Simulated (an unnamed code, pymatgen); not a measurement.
# Simulating diffraction from ZrCoCl6

Aim: the powder lines of ZrCoCl6, from the structure by a short script. The structure is made up (other elements in a known structure type) and was relaxed with DFT (PBEsol) in that symmetry; it need not be stable.

Library: pymatgen 2026.9.24; kinematic powder neutron diffraction, constant wavelength, bound coherent scattering lengths of natural elements, Lorentz factor 1/(sin² θ cos θ), nuclear scattering alone.

## Run 1: neutrons of λ = 1 Å

Contents of run.py:

```python
from pymatgen.analysis.diffraction.neutron import NDCalculator
from pymatgen.core import Lattice, Structure

s = Structure.from_spacegroup(
    "Fm-3m", Lattice.cubic(9.63155),
    ["Zr", "Co", "Cl"],
    [[0.5, 0, 0],
     [0, 0, 0],
     [0, 0, 0.75394]], tol=1e-3)
print(s.composition.formula, "|", len(s), "sites | density %.3f g/cm^3" % s.density)
calc = NDCalculator(wavelength=1, debye_waller_factors={"Zr": 1.17, "Co": 1.11, "Cl": 1.63})
pat = calc.get_pattern(s, two_theta_range=(1, 50))
rows = sorted(zip(pat.y, pat.x, pat.d_hkls, pat.hkls), key=lambda r: -r[0])[:25]
print("the strongest lines\n     I   2theta       d  hkl")
for i, tt, d, hkls in rows:
    print("%6.1f %8.3f %7.4f  " % (i, tt, d) + " ".join("(" + " ".join(map(str, h["hkl"])) + ")x%d" % h["multiplicity"] for h in hkls))
```

```console
$ python run.py
```

```text
Zr4 Co4 Cl24 | 32 sites | density 2.698 g/cm^3
the strongest lines
     I   2theta       d  hkl
 100.0   23.969  2.4079  (4 0 0)x6
  91.8   20.720  2.7804  (2 2 2)x8
  89.2   34.155  1.7026  (4 4 0)x12
  80.7   11.919  4.8158  (2 0 0)x6
  57.9   40.284  1.4520  (6 2 2)x24
  57.8   26.849  2.1537  (4 2 0)x24
  36.1   36.296  1.6053  (6 0 0)x6 (4 4 2)x24
  35.4   42.159  1.3902  (4 4 4)x8
  18.3   43.968  1.3357  (6 4 0)x24
  17.8   49.077  1.2039  (8 0 0)x6
   8.2   16.887  3.4053  (2 2 0)x12
   4.8   29.467  1.9660  (4 2 2)x24
   3.7   26.157  2.2096  (3 3 1)x24
   3.6   19.829  2.9040  (3 1 1)x24
   3.1   47.000  1.2539  (7 3 1)x48 (5 5 3)x24
   2.8   45.720  1.2871  (6 4 2)x48
   2.3   38.334  1.5229  (6 2 0)x24
   1.8   10.317  5.5608  (1 1 1)x8
   1.4   31.298  1.8536  (5 1 1)x24 (3 3 3)x8
   1.1   43.521  1.3487  (7 1 1)x24 (5 5 1)x24
   0.8   35.771  1.6280  (5 3 1)x48
   0.8   39.804  1.4688  (5 3 3)x24
```

Run time: 1.4 s on 4 threads of Arm Neoverse V2, with other jobs on the host, peak memory 0.18 GiB.

22 lines are printed; the strongest is 400 at 23.97° (d = 2.408 Å).

**Reading.** The cell of run 1 is cubic, Fm-3m. All indices obey h, k, l all odd or all even, so the lattice is face-centred (F). The space group sets no further condition on zones or rows. Absences alone leave F23, Fm-3, F432, F-43m and Fm-3m; intensities must choose among them.

[Logs are printed without paths, hosts, clocks, repeated set-up lines and the standing remarks that a program may print on its own settings, such as how far it seeks lower states.]

[A formula made up here can match a known compound.]
